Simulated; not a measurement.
## λ, α²F and ρ(T) of Mg-Al-Al-Al-Mg stack of (111) layers

The cell holds 5 atoms: 2 Mg and 3 Al. Cell: a = 2.968 Å, b = 2.968 Å, c = 42.506 Å, α = 90.0°, β = 90.0°, γ = 120.0°. Vacuum lies along c.

- method: DFT PBEsol, scalar-relativistic, plane waves, PAW; PAW set soft_1
- program: unnamed code
- settings of one run: cutoff 420 eV, 12×12×1 k-mesh, Methfessel-Paxton occupations, smearing width 0.2 eV, 18×18×1 scattering mesh, 3×3×1 q-mesh, PAW set soft 1
- cost: 8 runs, 21 min in all on 4 threads of Arm Neoverse V1, shared host (the runs of this entry)
- notes: In doubt: the program doubts the meshes or the phonons of the coupling sums (in some of the runs), which bears on λ, Tc and transport values. Values taken over the cell’s volume include its vacuum. The program’s warnings: eigensolver not converged and symmetry narrowed by fft grid. The structure is a hand-built model. By the run’s own test, which takes the component that moves most, the resistivity at 300 K moves by 8 % between its two finest scattering meshes, so it is not converged. In the run quoted no mode is imaginary at the wavevectors of the 3×3×1 mesh; wavevectors off that mesh are interpolated. Only scattering by harmonic phonons counts; impurities, grain boundaries and thermal expansion are left out. The structure was built by hand as an ordered model, and its stability against other phases was not tested.
- run: PBEsol, q 3×3×1, k 12×12×1, scattering 18×18×1
- coupling constant λ: 0.377
- log mean phonon energy ħω_log: 18.4 meV
- states at the Fermi level: 0.860 states/eV/spin/cell
- sheet resistance at 300 K: 63.8 Ω per square
- change between its two finest scattering meshes: λ 4 %, resistivity at 300 K 8 %
- time of that run: 7.1 min

On the last rung that gave a resistivity at the base settings (q 3×3×1, k 12×12×1, scattering 18×18×1), Mg-Al-Al-Al-Mg stack of (111) layers has λ = 0.38 and a phonon-limited sheet resistance of 63.8 Ω per square at 300 K.

[Hosts, paths, dates, database ids (printed as entryN), source tags and the programs' standing remarks are cut or masked in the printed files.]
